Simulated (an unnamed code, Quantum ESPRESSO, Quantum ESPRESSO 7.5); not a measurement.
## Band edges of honeycomb InP, 1 layer under strain

How do the band edges of honeycomb InP, 1 layer move against the vacuum when the sheet is stretched?

Program: Quantum ESPRESSO 7.5. Level of theory: plane-wave DFT, PBE, GBRV ultrasoft pseudopotentials (geometry by the unnamed code with PAW datasets; geometry under PBE). Results are calculated unless marked as measured.

This is a report of a sequence of runs, with most program output left out.

### Step 1. The structure

The cell holds 2 atoms: 1 P and 1 In. Cell: a = 4.250 Å, b = 4.250 Å, c = 15.500 Å, α = 90.0°, β = 90.0°, γ = 120.0°. It derives from InP. Vacuum lies along c.

This sheet is a model structure: its symmetry is held, and its stability is not tested here.

### Step 2. Relaxation with the unnamed code

A relaxation in the unnamed code fixes the structure of this slab for the runs on it.

File input.yaml:

```yaml
crystal:
  lattice:
    - [4.25, 0.0, 0.0]
    - [-2.125, 3.6806079661, 0.0]
    - [0.0, 0.0, 15.5]
  atoms:
    - { symbol: P, position: [0.6666666667, 0.3333333333, 0.4838709677] }
    - { symbol: In, position: [0.3333333333, 0.6666666667, 0.5161290323] }
kpoints:
  mp_grid: { grid: [6, 6, 1] }
hamiltonian:
  xc: pbe
scf:
  occupations: { method: fermi_dirac, width: 0.05 }
  convergence: { dr2_threshold: 1.0e-08 }
efield:
  axis: 3
  dipole_correction: true
  ramp_position: 0.97
  ramp_width: 0.04
relax:
  f_tol: 0.01
  cell: { fix: [c, alpha, beta] }
output:
  write_potential: true
  write_density: true
  volumetric_format: npy
```

Started as:

```
dft run input.yaml --threads 2 --pin off --max-ram 4096MiB --backend cpu --events-out ev --progress --plain --runs-dir out
```

Run time: 4.2 s. Hardware: 2 threads of Arm Neoverse V2, shared host; peak memory 0.4 GiB; 8.1 s of CPU time.

Relaxation path:

| step | energy less that of the first step (eV) | largest force component (eV/Å) | pressure (GPa) | volume (Å³) |
| --- | --- | --- | --- | --- |
| 1 | 0.0000 | 0.0393 | -0.22 | 242.46 |
| 2 | -0.0035 | 0.0137 | -0.05 | 239.75 |
| 3 | -0.0037 | 0.0015 | 0.00 | 239.09 |
| 4* | -0.0035 | 0.0015 | 0.00 | 239.09 |

Relaxation steps marked * repeat the geometry before them on a plane-wave basis chosen anew for their cell, so energy and pressure can jump there.

| cell as run | before | after | change |
| --- | --- | --- | --- |
| a (Å) | 4.250 | 4.220 | -0.7 % |
| b (Å) | 4.250 | 4.220 | -0.7 % |

Final coordinates:

```xyz
2
Lattice="4.2203 0.0000 0.0000 -2.1102 3.6549 0.0000 0.0000 0.0000 15.5000" Properties=species:S:1:pos:R:3
P     2.1102    1.2183    7.5009
In    0.0000    2.4366    7.9991
```

Numbers from this step:

```
free energy                                                      : -6353.1287 eV
Fermi energy                                                     : -2.132 eV
gap by band count                                                : 1.057 eV
symmetry operations                                              : 6
dipole along the normal                                          : 0.08527 e·Å
vacuum level at the upper face over a Fermi level inside the gap : 4.104 eV
vacuum level at the lower face over a Fermi level inside the gap : 5.104 eV
```

### Step 3. Running the series

Under ESM bc1 levels count from the vacuum, or from the mean of the two vacuum levels where the sheet has a dipole, so band edges at unlike strains can be compared.

Level of this step: plane-wave DFT, PBE, GBRV ultrasoft pseudopotentials (Quantum ESPRESSO 7.5).

File run.py:

```python
import json
import numpy as np
from ase import Atoms
from ase.calculators.espresso import Espresso, EspressoProfile

profile = EspressoProfile(command='mpirun -n 2 pw.x -nk 2', pseudo_dir='../pseudo')
pseudopotentials = {'In': 'in_pbe_v1.4.uspp.F.UPF', 'P': 'p_pbe_v1.5.uspp.F.UPF'}
system = {'ecutwfc': 40, 'ecutrho': 200, 'occupations': 'smearing', 'smearing': 'fd', 'degauss': 0.002}


def calculator(name, kpts, **extra):
    data = dict(control=dict(tprnfor=True, verbosity='high', disk_io='none'),
                system=system | extra,
                electrons=dict(conv_thr=1e-09, mixing_beta=0.4, mixing_mode='plain',
                               electron_maxstep=100))
    return Espresso(profile=profile, directory=name, pseudopotentials=pseudopotentials, kpts=kpts, input_data=data)


def centre(atoms):
    z = atoms.positions[:, 2]
    atoms.positions[:, 2] -= (z.max() + z.min()) / 2  # ESM wants the slab about z = 0
    return atoms

sheet = Atoms(
    ['P', 'In'],
    scaled_positions=[
        [0.6666666667, 0.3333333333, 0.4839290384],
        [0.3333333333, 0.6666666667, 0.5160709616]],
    cell=[
        [4.220317500022, 0.000000000000, 0.000000000000],
        [-2.110158750011, 3.654902167055, 0.000000000000],
        [0.000000000000, 0.000000000000, 15.500000000000]],
    pbc=True)

rows = []
for strain in [-0.03, -0.015, 0.0, 0.015, 0.03]:
    atoms = sheet.copy()
    atoms.set_cell(sheet.cell.array * [[1 + strain], [1 + strain], [1]], scale_atoms=True)
    atoms = centre(atoms)
    atoms.calc = calculator(f's{strain:+.3f}', (12, 12, 1), assume_isolated='esm', esm_bc='bc1', nbnd=13)
    energy = atoms.get_potential_energy()
    levels = np.array([atoms.calc.get_eigenvalues(kpt=i) for i in range(len(atoms.calc.get_ibz_k_points()))])
    top, bottom = levels[:, 8].max(), levels[:, 9].min()
    direct = (levels[:, 9] - levels[:, 8]).min()
    rows.append([strain, energy, top, bottom, direct])
    print(f'strain {strain:+.3f}: E = {energy:.5f} eV, valence top {top:.3f}, conduction bottom {bottom:.3f}, '
          f'gap {bottom - top:.3f}, least direct gap {direct:.3f} eV')

x, energy, top, bottom, direct = np.array(rows).T
area = np.linalg.norm(np.cross(*sheet.cell[:2]))
stiffness = np.polyfit(x, energy, 2)[0] / area * 16.0218  # C11 + C12, heights clamped
print(f'valence and conduction edges move by {np.polyfit(x, top, 1)[0]:.2f} and {np.polyfit(x, bottom, 1)[0]:.2f} eV per unit biaxial strain')
print(f'C11 + C12 with clamped heights: {stiffness:.1f} N/m')
json.dump(dict(rows=rows, stiffness=stiffness), open('result.json', 'w'))
```

Started as:

```
OMP_NUM_THREADS=1 python run.py
```

This step gave:

| Quantity | Value |
| --- | --- |
| biaxial stiffness | 75.57 N/m |

Table of band edge from the vacuum level by biaxial strain:

| biaxial strain (%) | valence top (eV) | conduction bottom (eV) |
| --- | --- | --- |
| -3.00 | -5.16 | -3.56 |
| -1.50 | -5.16 | -3.83 |
| 0.00 | -5.15 | -4.10 |
| 1.50 | -5.15 | -4.35 |
| 3.00 | -5.14 | -4.57 |

Table of gap by biaxial strain:

| biaxial strain (%) | on the mesh (eV) | least direct (eV) |
| --- | --- | --- |
| -3.00 | 1.60 | 1.61 |
| -1.50 | 1.32 | 1.43 |
| 0.00 | 1.06 | 1.25 |
| 1.50 | 0.803 | 1.07 |
| 3.00 | 0.572 | 0.909 |

Energy over the lowest against biaxial strain:

| biaxial strain (%) | energy over the lowest (meV) |
| --- | --- |
| -3.00 | 71.7 |
| -1.50 | 16.7 |
| 0.00 | 0 |
| 1.50 | 15.8 |
| 3.00 | 59.2 |

### Step 4. The script: RPBE, GBRV ultrasoft

Level of this step: plane-wave DFT, RPBE, GBRV ultrasoft pseudopotentials made under PBE (Quantum ESPRESSO 7.5). input_dft overrides the functional of the files.

run.py is the input of step 3 with these lines changed:

```diff
@@ -7,3 +7,3 @@
 pseudopotentials = {'In': 'in_pbe_v1.4.uspp.F.UPF', 'P': 'p_pbe_v1.5.uspp.F.UPF'}
-system = {'ecutwfc': 40, 'ecutrho': 200, 'occupations': 'smearing', 'smearing': 'fd', 'degauss': 0.002}
+system = {'ecutwfc': 40, 'ecutrho': 200, 'input_dft': 'rpbe', 'occupations': 'smearing', 'smearing': 'fd', 'degauss': 0.002}
```

Started as:

```
OMP_NUM_THREADS=1 python run.py
```

Read from the output:

| Property | Result |
| --- | --- |
| biaxial stiffness | 77.23 N/m |

Table of band edge from the vacuum level by biaxial strain:

| biaxial strain (%) | valence top (eV) | conduction bottom (eV) |
| --- | --- | --- |
| -3.00 | -5.05 | -3.36 |
| -1.50 | -5.05 | -3.64 |
| 0.00 | -5.05 | -3.90 |
| 1.50 | -5.05 | -4.15 |
| 3.00 | -5.04 | -4.38 |

Gap against biaxial strain:

| biaxial strain (%) | on the mesh (eV) | least direct (eV) |
| --- | --- | --- |
| -3.00 | 1.69 | 1.69 |
| -1.50 | 1.41 | 1.51 |
| 0.00 | 1.14 | 1.33 |
| 1.50 | 0.892 | 1.16 |
| 3.00 | 0.657 | 0.989 |

Table of energy over the lowest by biaxial strain:

| biaxial strain (%) | energy over the lowest (meV) |
| --- | --- |
| -3.00 | 109 |
| -1.50 | 35.8 |
| 0.00 | 1.27 |
| 1.50 | 0 |
| 3.00 | 26.9 |

### Step 5. Worked from the printed numbers

Under equal strain ε in the plane, E = A (C11 + C12) ε². From the points at ±1.5 %: d²E/dε² = (16.69 + 15.84 − 2 × 0.00) meV / 0.015² = 145 eV, and 145/(2 × 15.425 Å²) × 16.02 = 75 N/m.

### Step 6. What came out

```yaml
c11_c12_heights_clamped_pbe_gbrv_ultrasoft: 76 N/m
gap_on_the_mesh_at_zero_strain_pbe_gbrv_ultrasoft: 1.06 eV
valence_top_below_the_mean_of_the_two_vacuum_levels_at_zero_strain_pbe_gbrv_ultrasoft: 5.15 eV
shift_of_the_valence_top_per_unit_biaxial_strain_pbe_gbrv_ultrasoft: 0.2 eV
shift_of_the_conduction_bottom_per_unit_biaxial_strain_pbe_gbrv_ultrasoft: -17.0 eV
c11_c12_heights_clamped_rpbe_gbrv_ultrasoft_made_under_pbe: 77 N/m
gap_on_the_mesh_at_zero_strain_rpbe_gbrv_ultrasoft_made_under_pbe: 1.14 eV
valence_top_below_the_mean_of_the_two_vacuum_levels_at_zero_strain_rpbe_gbrv_ultrasoft_made_under_pbe: 5.05 eV
shift_of_the_valence_top_per_unit_biaxial_strain_rpbe_gbrv_ultrasoft_made_under_pbe: 0.2 eV
shift_of_the_conduction_bottom_per_unit_biaxial_strain_rpbe_gbrv_ultrasoft_made_under_pbe: -17.0 eV
```

What this shows: The sheet's biaxial stiffness comes to 76 N/m and its gap at zero strain to 1.06 eV (PBE, GBRV ultrasoft). From −3 % to +3 % the gap on the mesh goes from 1.60 to 0.57 eV; it is indirect at every strain. Heights are clamped under strain, which makes a sheet with several atomic planes too stiff. Zero strain is the PBE cell; under RPBE the energy is lowest near +0.9 %, so its stiffness is taken away from its own minimum. Semilocal gaps are too small. The sheet carries a dipole, so the two faces have unlike vacuum levels and the zero lies between them. Spin-orbit coupling is left out; depending on the atoms that carry the levels of interest, it can split and shift them by tens to hundreds of meV.

[Logs are printed without paths, hosts, clocks, repeated set-up lines and the standing remarks that a program may print on its own settings, such as how far it seeks lower states.]

[Hosts, paths, dates, database ids (printed as entryN), source tags and the programs' standing remarks are cut or masked in the printed files.]

[Maps of the electrostatic potential energy from the unnamed code leave out the sawtooth potential of an applied field or a dipole correction, so their vacuum need not be flat; planar profiles and work functions include it.]
